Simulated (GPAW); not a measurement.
**Fe2 Cr6 Fe2 110: which magnetic order is lowest**

Wanted: the moments of Fe2 Cr6 Fe2 110 and the energy of each order that was tried.

Calculated with GPAW 26.7.0; PBE; plane waves with GPAW's PAW setups, scalar-relativistic.

## 1. Starting point

The cell holds 10 atoms: 4 Fe and 6 Cr. Cell: a = 2.498 Å, b = 2.498 Å, c = 30.261 Å, α = 90.0°, β = 90.0°, γ = 109.5°. ideal sites on the substrate's mesh, layer spacings from atomic volumes, unrelaxed, 12 A of vacuum. Vacuum lies along c.

## 2. Order 1, typed as ferro ++++

The parallel start comes first: it fits the smallest cell, keeps the most symmetry and shows whether parallel moments form.

order1.py

```python
import json
import numpy as np
from ase import Atoms
from ase.parallel import paropen, parprint
from gpaw import GPAW

atoms = Atoms(['Fe', 'Fe', 'Cr', 'Cr', 'Cr', 'Cr', 'Cr', 'Cr', 'Fe', 'Fe'],
    cell=[[1.442, -2.039296, 0.0],
         [1.442, 2.039296, 0.0],
         [0.0, 0.0, 30.261177]],
    scaled_positions=[[0.0, 0.0, 0.198274],
         [0.5, 0.5, 0.264575],
         [0.0, 0.0, 0.331438],
         [0.5, 0.5, 0.398863],
         [0.0, 0.0, 0.466288],
         [0.5, 0.5, 0.533712],
         [0.0, 0.0, 0.601137],
         [0.5, 0.5, 0.668562],
         [0.0, 0.0, 0.735425],
         [0.5, 0.5, 0.801726]],
    pbc=True,
    magmoms=[2.6, 2.6, 0.0, 0.0, 0.0, 0.0, 0.0, 0.0, 2.6, 2.6])
atoms.calc = GPAW(mode={'name': 'pw', 'ecut': 450},
    xc='PBE',
    kpts={'size': (20, 20, 1), 'gamma': True},
    occupations={'name': 'fermi-dirac', 'width': 0.05},
    convergence={'density': 1e-05, 'energy': 1e-05},
    maxiter=200,
    mixer={'name': 'pulay', 'beta': 0.03, 'nmaxold': 8, 'weight': 100},
    symmetry={'tolerance': 1e-4},
    txt='order1.txt')
e = atoms.get_potential_energy(force_consistent=True)
res = {'free_energy': e, 'energy_sigma0': atoms.get_potential_energy(), 'fermi_energy': atoms.calc.get_fermi_level()}
res['moments'] = atoms.get_magnetic_moments().tolist()
res['total'] = atoms.get_magnetic_moment()
parprint('site moments (muB):', np.round(res['moments'], 3))
parprint(f"total moment: {res['total']:.3f} muB")
parprint(f'free energy: {e:.6f} eV')
atoms.calc.write('order1.gpw')
with paropen('results.json', 'w') as f:
    json.dump(res, f)
```

Launch:

```
OMP_NUM_THREADS=1 mpirun -n 4 gpaw python order1.py > order1.log
```

Numbers of over 12 decimals in the logs are rounded to 6 here.

What it wrote:

```text
site moments (muB): [ 2.62   2.206 -0.224  0.062 -0.017 -0.017  0.062 -0.224  2.206  2.62 ]
total moment: 9.269 muB
free energy: -90.267614 eV

--- order1.txt ---
Input parameters:
  mode=PW(ecut=450),
  convergence={'density': 1e-05, 'energy': 1e-05},
  kpts=MonkhorstPack(size=(20, 20, 1), gamma=True),
  maxiter=200,
  mixer=Pulay(name='pulay', nmaxold=8, beta=0.03, weight=100, sigma=0.015, g_ss=None),
  occupations=Occupations(name='fermi-dirac', width=0.05),
  symmetry=Symmetry(tolerance=0.0001),
  xc=XC(name='PBE')

Diagonalizing LCAO Hamiltonian
Converting LCAO to pw mode

          Fe

       Fe

          Cr

       Cr

          Cr

       Cr

          Cr

       Cr

          Fe

       Fe

Atoms  # Å, Bohr magnetons
|   | symbol |        x |        y |         z |    initial magnetic moments |
|---|--------|----------|----------|-----------|-----------------------------|
| 0 |     Fe | 0.000000 | 0.000000 |  6.000005 | ( 0.0000,  0.0000,  2.6000) |
| 1 |     Fe | 1.442000 | 0.000000 |  8.006351 | ( 0.0000,  0.0000,  2.6000) |
| 2 |     Cr | 0.000000 | 0.000000 | 10.029704 | ( 0.0000,  0.0000,  0.0000) |
| 3 |     Cr | 1.442000 | 0.000000 | 12.070064 | ( 0.0000,  0.0000,  0.0000) |
| 4 |     Cr | 0.000000 | 0.000000 | 14.110424 | ( 0.0000,  0.0000,  0.0000) |
| 5 |     Cr | 1.442000 | 0.000000 | 16.150753 | ( 0.0000,  0.0000,  0.0000) |
| 6 |     Cr | 0.000000 | 0.000000 | 18.191113 | ( 0.0000,  0.0000,  0.0000) |
| 7 |     Cr | 1.442000 | 0.000000 | 20.231473 | ( 0.0000,  0.0000,  0.0000) |
| 8 |     Fe | 0.000000 | 0.000000 | 22.254826 | ( 0.0000,  0.0000,  2.6000) |
| 9 |     Fe | 1.442000 | 0.000000 | 24.261172 | ( 0.0000,  0.0000,  2.6000) |

Unit cell  # Å
| periodic |        x |         y |         z |   lengths |     angles |
|----------|----------|-----------|-----------|-----------|------------|
|      yes | 1.442000 | -2.039296 |  0.000000 |  2.497617 |  90.000000 |
|      yes | 1.442000 |  2.039296 |  0.000000 |  2.497617 |  90.000000 |
|      yes | 0.000000 |  0.000000 | 30.261177 | 30.261177 | 109.471222 |

Number of symmetries: 4

BZ-sampling:
  Number of BZ points: 400
  Number of IBZ points: 111

  Monkhorst-Pack size: [20, 20, 1]
  Monkhorst-Pack shift: [0.025, 0.025, 0.0]

K-points  # in reciprocal-cell coordinates
|     |                                coordinates |     weight |
|-----|--------------------------------------------|------------|
|   0 | ( -0.00000000,  -0.00000000,   0.00000000) | 0.00250000 |
|   1 | (  0.05000000,  -0.05000000,   0.00000000) | 0.00500000 |
|   2 | (  0.05000000,  -0.00000000,   0.00000000) | 0.01000000 |
|   3 | (  0.05000000,   0.05000000,   0.00000000) | 0.00500000 |
|   4 | (  0.10000000,  -0.10000000,   0.00000000) | 0.00500000 |
|   5 | (  0.10000000,  -0.05000000,   0.00000000) | 0.01000000 |
|   6 | (  0.10000000,  -0.00000000,   0.00000000) | 0.01000000 |
|   7 | (  0.10000000,   0.05000000,   0.00000000) | 0.01000000 |
|   8 | (  0.10000000,   0.10000000,   0.00000000) | 0.00500000 |
|   9 | (  0.15000000,  -0.15000000,   0.00000000) | 0.00500000 |
| ... |                                            |            |
| 110 | (  0.50000000,   0.50000000,   0.00000000) | 0.00250000 |

Plane wave coefficients: 3902
Cutoff: 450.000000 eV

Spin-components: 2 (collinear spins)
Bands:           52
Projectors:      60
Spin-degeneracy: 1
Datatype:        complex128

Parallelization:
  kpt:    4
  domain: 1
  band:   1

Density:
  Valence electrons: 68.0
  Components: 2
  Grid points: [ 14  14 150]
  Charge: 0.0  # |e|

Potential:
  Grid points: [ 14  14 150]

species:
  Fe:
    name:    Iron
    Z:       26.0
    valence: 8
    core:    18
    charge:  0.0  # [|e|]
    compensation charges:
      type: gauss
      rc: 0.33  # [Å]
      lmax: 2
    cutoffs:
      filter: 2.06  # [Å]
      core: 2.67  # [Å]
    projectors
    | kind |    occ | energy [eV] | rcut [Å] |
    |------|--------|-------------|----------|
    |   4s |  2.000 |      -5.291 |    1.164 |
    |   4p |  0.000 |      -1.326 |    1.058 |
    |   3d |  6.000 |      -7.505 |    1.058 |
    |    s |        |      21.920 |    1.164 |
    |    p |        |      25.885 |    1.058 |
    |    d |        |      19.706 |    1.058 |

    Using partial waves for Fe as LCAO basis

  Cr:
    name:    Chromium
    Z:       24.0
    valence: 6
    core:    18
    charge:  0.0  # [|e|]
    compensation charges:
      type: gauss
      rc: 0.35  # [Å]
      lmax: 2
    cutoffs:
      filter: 2.14  # [Å]
      core: 3.04  # [Å]
    projectors
    | kind |    occ | energy [eV] | rcut [Å] |
    |------|--------|-------------|----------|
    |   4s |  1.000 |      -4.007 |    1.164 |
    |   4p |  0.000 |      -0.989 |    1.217 |
    |   3d |  5.000 |      -2.913 |    1.111 |
    |    s |        |      23.205 |    1.164 |
    |    p |        |      26.223 |    1.217 |
    |    d |        |      24.299 |    1.111 |

    Using partial waves for Cr as LCAO basis

Reference energy: -309972.083098  # eV

eigensolver:
  PPCG
  Converge bands: occupied
  niter=2

density mixing:
  Pulay-Mixer
  Linear mixing parameters: 0.03
  Old densities: 8
  Fourier metric: weight=100, sigma=0.015

occupation numbers:
  Fermi-Dirac:
    width: 0.0500  # eV

poisson solver:
  ecut: 3600.000000  # eV

xc functional:
  name: PBE with 2 nearest neighbor stencil

convergence criteria:
- Maximum integral of absolute [dens]ity change: 1e-05 electrons / valence electron
- Maximum [total energy] change in last 3 cyles: 1e-05 eV / valence electron
- Maximum integral of absolute [eigenst]ate change: 4e-08 eV^2 / valence electron
maximum number of iterations: 200

SCF iterations
|iter     |      energy | eigst |  dens |  magmom |
|---------|-------------|-------|-------|---------|
|iter:   1|       0s | -105.763922 | +0.68 |       | +10.4278|
|iter:   2|      13s | -102.392568 | -0.68 | -0.55 | +10.4000|
|iter:   3|      26s | -100.810836 | -1.13 | -0.61 | +10.3746|
|iter:   4|      39s |  -98.002180 | -1.05 | -0.66 | +10.3417|
|iter:   5|      52s |  -92.162105 | -0.57 | -0.70 | +10.2029|
|iter:   6|      65s |  -90.635900 | -0.38 | -0.95 |  +9.9876|
|iter:   7|      78s |  -90.954706 | -1.57 | -1.20 |  +9.9839|
|iter:   8|      91s |  -90.332270 | -1.97 | -1.15 |  +9.9761|
|iter:   9|     104s |  -90.197750 | -2.49 | -1.29 |  +9.9628|
|iter:  10|     117s |  -90.101501 | -2.07 | -1.33 |  +9.9274|
[... 57 iterations left out ...]
|iter:  68|     805s |  -90.233628c| -8.30c| -4.42 |  +9.2698|
|iter:  69|     811s |  -90.233628c| -8.59c| -4.46 |  +9.2698|
|iter:  70|     817s |  -90.233629c| -8.18c| -4.48 |  +9.2697|
|iter:  71|     823s |  -90.233629c| -8.03c| -4.57 |  +9.2695|
|iter:  72|     829s |  -90.233630c| -8.14c| -4.72 |  +9.2694|
|iter:  73|     835s |  -90.233630c| -7.96c| -4.74 |  +9.2694|
|iter:  74|     841s |  -90.233630c| -8.47c| -4.75 |  +9.2693|
|iter:  75|     847s |  -90.233630c| -8.30c| -4.81 |  +9.2692|
|iter:  76|     853s |  -90.233630c| -8.38c| -4.97 |  +9.2692|
|iter:  77|     859s |  -90.233630c| -8.49c| -5.16c|  +9.2692|

Converged in 77 steps
Energy contributions relative to reference atoms: (reference = -309972.083098)

Energy contributions:
  Kinetic:         -89.209953
  Coulomb:          53.312021
  Zero:              1.875412
  External:          0.000000
  Xc:              -56.177126
  Entropy:          -0.067968
  Spinorbit:         0.000000
  ----------------------------
  Free energy:     -90.267614
  Extrapolated:    -90.233630

dipole moment: (-35.504610, 0.000000, 0.000391)  # |e|*Ang

Total magnetic moment: (0.000000, 0.000000, 9.269154)

Local magnetic moments
|        x |        y |         z |
|----------|----------|-----------|
| 0.000000 | 0.000000 |  2.619805 |  # Fe   0
| 0.000000 | 0.000000 |  2.205729 |  # Fe   1
| 0.000000 | 0.000000 | -0.224145 |  # Cr   2
| 0.000000 | 0.000000 |  0.062455 |  # Cr   3
| 0.000000 | 0.000000 | -0.016827 |  # Cr   4
| 0.000000 | 0.000000 | -0.016828 |  # Cr   5
| 0.000000 | 0.000000 |  0.062456 |  # Cr   6
| 0.000000 | 0.000000 | -0.224145 |  # Cr   7
| 0.000000 | 0.000000 |  2.205729 |  # Fe   8
| 0.000000 | 0.000000 |  2.619805 |  # Fe   9

Fermi level: 5.480
Eigenvalues  # (at kpt = [-0.000, -0.000, 0.000])
| band index |      eig [eV] | occ [0-1] |      eig [eV] | occ [0-1] |
|------------|---------------|-----------|---------------|-----------|
|          0 |        -2.349 |     1.000 |        -2.285 |     1.000 |
|        ... |               |           |               |           |
|         29 |         4.230 |     1.000 |         5.223 |     0.994 |
|         30 |         4.280 |     1.000 |         5.234 |     0.993 |
|         31 |         4.281 |     1.000 |         5.521 |     0.309 |
|         32 |         4.349 |     1.000 |         5.691 |     0.015 |
|         33 |         4.518 |     1.000 |         5.877 |     0.000 |
|         34 |         4.524 |     1.000 |         6.103 |     0.000 |
|         35 |         4.538 |     1.000 |         6.195 |     0.000 |
|         36 |         4.618 |     1.000 |         6.249 |     0.000 |
|         37 |         4.642 |     1.000 |         6.282 |     0.000 |
|         38 |         4.666 |     1.000 |         6.297 |     0.000 |
|         39 |         4.833 |     1.000 |         6.406 |     0.000 |
|         40 |         4.880 |     1.000 |         6.436 |     0.000 |
|         41 |         5.307 |     0.970 |         6.471 |     0.000 |
|         42 |         5.343 |     0.940 |         6.471 |     0.000 |
|         43 |         5.770 |     0.003 |         6.500 |     0.000 |
|         44 |         6.049 |     0.000 |         6.539 |     0.000 |
|        ... |               |           |               |           |
|         51 |         6.558 |     0.000 |         7.039 |     0.000 |

No gap
No difference between direct/indirect transitions
```

The job ended after 15 min (4 MPI ranks of Intel Xeon Platinum 8488C (Sapphire Rapids), shared host; peak memory 1.8 GiB).

Spin moment in the augmentation sphere by atom:

```tsv
atom	spin moment in the augmentation sphere (μB)
Fe1	2.62
Fe2	2.21
Cr3	-0.22
Cr4	0.06
Cr5	-0.02
Cr6	-0.02
Cr7	0.06
Cr8	-0.22
Fe9	2.21
Fe10	2.62
```

Numbers from this step:

* magnetization: 9.269 μB
* final state: ferromagnetic

After 77 cycles the largest moment stands at 2.62 μB.

## 3. Run 2 (antiferro ++--)

Another pattern of signs weighs the neighbour shells otherwise.

order2.py is the script of step 2 with these lines changed:

```diff
@@ -21,3 +21,3 @@
     pbc=True,
-    magmoms=[2.6, 2.6, 0.0, 0.0, 0.0, 0.0, 0.0, 0.0, 2.6, 2.6])
+    magmoms=[2.6, 2.6, 0.0, 0.0, 0.0, 0.0, 0.0, 0.0, -2.6, -2.6])
 atoms.calc = GPAW(mode={'name': 'pw', 'ecut': 450},
@@ -30,3 +30,3 @@
     symmetry={'tolerance': 1e-4},
-    txt='order1.txt')
+    txt='order2.txt')
 e = atoms.get_potential_energy(force_consistent=True)
@@ -38,3 +38,3 @@
 parprint(f'free energy: {e:.6f} eV')
-atoms.calc.write('order1.gpw')
+atoms.calc.write('order2.gpw')
 with paropen('results.json', 'w') as f:
```

Launch:

```
OMP_NUM_THREADS=1 mpirun -n 4 gpaw python order2.py > order2.log
```

What it wrote:

```text
site moments (muB): [ 2.621  2.204 -0.222  0.053 -0.008  0.008 -0.053  0.222 -2.204 -2.621]
total moment: -0.000 muB
free energy: -90.262876 eV

--- order2.txt ---
Input parameters:
  mode=PW(ecut=450),
  convergence={'density': 1e-05, 'energy': 1e-05},
  kpts=MonkhorstPack(size=(20, 20, 1), gamma=True),
  maxiter=200,
  mixer=Pulay(name='pulay', nmaxold=8, beta=0.03, weight=100, sigma=0.015, g_ss=None),
  occupations=Occupations(name='fermi-dirac', width=0.05),
  symmetry=Symmetry(tolerance=0.0001),
  xc=XC(name='PBE')

Diagonalizing LCAO Hamiltonian
Converting LCAO to pw mode

          Fe

       Fe

          Cr

       Cr

          Cr

       Cr

          Cr

       Cr

          Fe

       Fe

Atoms  # Å, Bohr magnetons
|   | symbol |        x |        y |         z |    initial magnetic moments |
|---|--------|----------|----------|-----------|-----------------------------|
| 0 |     Fe | 0.000000 | 0.000000 |  6.000005 | ( 0.0000,  0.0000,  2.6000) |
| 1 |     Fe | 1.442000 | 0.000000 |  8.006351 | ( 0.0000,  0.0000,  2.6000) |
| 2 |     Cr | 0.000000 | 0.000000 | 10.029704 | ( 0.0000,  0.0000,  0.0000) |
| 3 |     Cr | 1.442000 | 0.000000 | 12.070064 | ( 0.0000,  0.0000,  0.0000) |
| 4 |     Cr | 0.000000 | 0.000000 | 14.110424 | ( 0.0000,  0.0000,  0.0000) |
| 5 |     Cr | 1.442000 | 0.000000 | 16.150753 | ( 0.0000,  0.0000,  0.0000) |
| 6 |     Cr | 0.000000 | 0.000000 | 18.191113 | ( 0.0000,  0.0000,  0.0000) |
| 7 |     Cr | 1.442000 | 0.000000 | 20.231473 | ( 0.0000,  0.0000,  0.0000) |
| 8 |     Fe | 0.000000 | 0.000000 | 22.254826 | ( 0.0000,  0.0000, -2.6000) |
| 9 |     Fe | 1.442000 | 0.000000 | 24.261172 | ( 0.0000,  0.0000, -2.6000) |

Unit cell  # Å
| periodic |        x |         y |         z |   lengths |     angles |
|----------|----------|-----------|-----------|-----------|------------|
|      yes | 1.442000 | -2.039296 |  0.000000 |  2.497617 |  90.000000 |
|      yes | 1.442000 |  2.039296 |  0.000000 |  2.497617 |  90.000000 |
|      yes | 0.000000 |  0.000000 | 30.261177 | 30.261177 | 109.471222 |

Number of symmetries: 4

BZ-sampling:
  Number of BZ points: 400
  Number of IBZ points: 111

  Monkhorst-Pack size: [20, 20, 1]
  Monkhorst-Pack shift: [0.025, 0.025, 0.0]

Plane wave coefficients: 3902
Cutoff: 450.000000 eV

Spin-components: 2 (collinear spins)
Bands:           45
Projectors:      60
Spin-degeneracy: 1
Datatype:        complex128

Parallelization:
  kpt:    4
  domain: 1
  band:   1

Density:
  Valence electrons: 68.0
  Components: 2
  Grid points: [ 14  14 150]
  Charge: 0.0  # |e|

Potential:
  Grid points: [ 14  14 150]

[... setups left out ...]
Reference energy: -309972.083098  # eV

eigensolver:
  PPCG
  Converge bands: occupied
  niter=2

density mixing:
  Pulay-Mixer
  Linear mixing parameters: 0.03
  Old densities: 8
  Fourier metric: weight=100, sigma=0.015

occupation numbers:
  Fermi-Dirac:
    width: 0.0500  # eV

poisson solver:
  ecut: 3600.000000  # eV

xc functional:
  name: PBE with 2 nearest neighbor stencil

convergence criteria:
- Maximum integral of absolute [dens]ity change: 1e-05 electrons / valence electron
- Maximum [total energy] change in last 3 cyles: 1e-05 eV / valence electron
- Maximum integral of absolute [eigenst]ate change: 4e-08 eV^2 / valence electron
maximum number of iterations: 200

SCF iterations
|iter     |      energy | eigst |  dens |  magmom |
|---------|-------------|-------|-------|---------|
|iter:   1|       0s | -105.763365 | +0.69 |       |  +0.0000|
|iter:   2|      11s | -102.259046 | -0.46 | -0.55 |  +0.0000|
|iter:   3|      22s | -100.722411 | -0.86 | -0.61 |  +0.0000|
|iter:   4|      32s |  -97.888059 | -0.86 | -0.66 |  +0.0000|
|iter:   5|      43s |  -92.532221 | -0.64 | -0.71 |  +0.0000|
|iter:   6|      54s |  -90.315935 | -0.67 | -0.92 |  -0.0000|
|iter:   7|      65s |  -90.084415 | -1.28 | -1.20 |  +0.0000|
|iter:   8|      76s |  -90.109174 | -1.84 | -1.35 |  -0.0000|
|iter:   9|      87s |  -90.228462 | -1.55 | -1.34 |  -0.0000|
|iter:  10|      98s |  -90.102523 | -1.80 | -1.36 |  -0.0000|
[... 59 iterations left out ...]
|iter:  70|     729s |  -90.227458c| -7.30 | -4.30 |  +0.0000|
|iter:  71|     739s |  -90.227458c| -7.69c| -4.36 |  +0.0000|
|iter:  72|     744s |  -90.227458c| -7.72c| -4.38 |  +0.0000|
|iter:  73|     749s |  -90.227457c| -7.76c| -4.43 |  +0.0000|
|iter:  74|     754s |  -90.227457c| -7.70c| -4.48 |  +0.0000|
|iter:  75|     759s |  -90.227457c| -7.71c| -4.59 |  +0.0000|
|iter:  76|     765s |  -90.227457c| -7.55c| -4.79 |  -0.0000|
|iter:  77|     771s |  -90.227457c| -7.85c| -4.87 |  -0.0000|
|iter:  78|     776s |  -90.227457c| -7.75c| -4.95 |  -0.0000|
|iter:  79|     781s |  -90.227457c| -8.06c| -5.02c|  -0.0000|

Converged in 79 steps
Energy contributions relative to reference atoms: (reference = -309972.083098)

Energy contributions:
  Kinetic:         -89.321404
  Coulomb:          53.389618
  Zero:              1.875182
  External:          0.000000
  Xc:              -56.135434
  Entropy:          -0.070838
  Spinorbit:         0.000000
  ----------------------------
  Free energy:     -90.262876
  Extrapolated:    -90.227457

dipole moment: (-35.505843, -0.000000, 0.000391)  # |e|*Ang

Total magnetic moment: (0.000000, 0.000000, -0.000000)

Local magnetic moments
|        x |        y |         z |
|----------|----------|-----------|
| 0.000000 | 0.000000 |  2.621246 |  # Fe   0
| 0.000000 | 0.000000 |  2.203864 |  # Fe   1
| 0.000000 | 0.000000 | -0.221901 |  # Cr   2
| 0.000000 | 0.000000 |  0.052563 |  # Cr   3
| 0.000000 | 0.000000 | -0.008051 |  # Cr   4
| 0.000000 | 0.000000 |  0.008050 |  # Cr   5
| 0.000000 | 0.000000 | -0.052563 |  # Cr   6
| 0.000000 | 0.000000 |  0.221901 |  # Cr   7
| 0.000000 | 0.000000 | -2.203863 |  # Fe   8
| 0.000000 | 0.000000 | -2.621246 |  # Fe   9

Fermi level: 5.478
Eigenvalues  # (at kpt = [-0.000, -0.000, 0.000])
| band index |      eig [eV] | occ [0-1] |      eig [eV] | occ [0-1] |
|------------|---------------|-----------|---------------|-----------|
|          0 |        -2.334 |     1.000 |        -2.334 |     1.000 |
|        ... |               |           |               |           |
|         29 |         4.628 |     1.000 |         4.628 |     1.000 |
|         30 |         4.648 |     1.000 |         4.648 |     1.000 |
|         31 |         4.749 |     1.000 |         4.749 |     1.000 |
|         32 |         4.918 |     1.000 |         4.918 |     1.000 |
|         33 |         4.942 |     1.000 |         4.942 |     1.000 |
|         34 |         5.052 |     1.000 |         5.052 |     1.000 |
|         35 |         5.147 |     0.999 |         5.147 |     0.999 |
|         36 |         5.430 |     0.724 |         5.430 |     0.724 |
|         37 |         5.545 |     0.210 |         5.545 |     0.210 |
|         38 |         5.828 |     0.001 |         5.828 |     0.001 |
|         39 |         6.081 |     0.000 |         6.081 |     0.000 |
|         40 |         6.210 |     0.000 |         6.210 |     0.000 |
|         41 |         6.253 |     0.000 |         6.253 |     0.000 |
|         42 |         6.275 |     0.000 |         6.275 |     0.000 |
|         43 |         6.343 |     0.000 |         6.408 |     0.000 |
|         44 |         6.416 |     0.000 |         6.470 |     0.000 |

No gap
No difference between direct/indirect transitions
```

The job ended after 13 min (4 MPI ranks; peak memory 1.7 GiB).

Spin moment in the augmentation sphere by atom:

```tsv
atom	spin moment in the augmentation sphere (μB)
Fe1	2.62
Fe2	2.20
Cr3	-0.22
Cr4	0.05
Cr5	-0.01
Cr6	0.01
Cr7	-0.05
Cr8	0.22
Fe9	-2.20
Fe10	-2.62
```

Numbers from this step:

* magnetization: 0 μB
* final state: antiferromagnetic

It lies 1.18 meV a seeded atom over the first start, and its largest moment is 2.62 μB against 2.62 μB.

## 4. Energies of the orders

These are free energies at a smearing of 0.05 eV, so its entropy term is in the differences. They are divided by the number of seeded atoms, so that cells of unlike size compare.

Orders:

```tsv
start	final state	typed order kept	energy over the lowest (meV a seeded atom)	largest site moment (μB)	net moment (μB a primitive cell)	mesh matched	CPU time (s)
ferro ++++	ferromagnetic	yes	0	2.62	9.269	yes	3538
antiferro ++--	antiferromagnetic	yes	1.185	2.621	0	yes	3216
```

## 5. Outcome

| Item | Value |
| --- | --- |
| lowest state found | ferromagnetic (typed ferro ++++) |
| largest site moment | 2.62 μB |
| next state | antiferromagnetic, 1.18 meV a seeded atom higher |

What this shows: The lowest state found is ferromagnetic, reached from the start ferro ++++, with moments up to 2.62 μB. The two lowest states lie so close that the mesh, the functional or spin–orbit coupling could swap them. This is the lowest of 2 finished starts, no proof of the ground state.

[Logs and program files are shortened in this print: banners, set-up blocks, solver, clock and traceback lines can be left out without a mark of their own.]

[Logs are printed without paths, hosts, clocks, repeated set-up lines and the standing remarks that a program may print on its own settings, such as how far it seeks lower states.]

[Hosts, paths, dates, database ids (printed as entryN), source tags and the programs' standing remarks are cut or masked in the printed files.]

[Where a cell is said to come from a database of computed structures, the database is the Materials Project.]
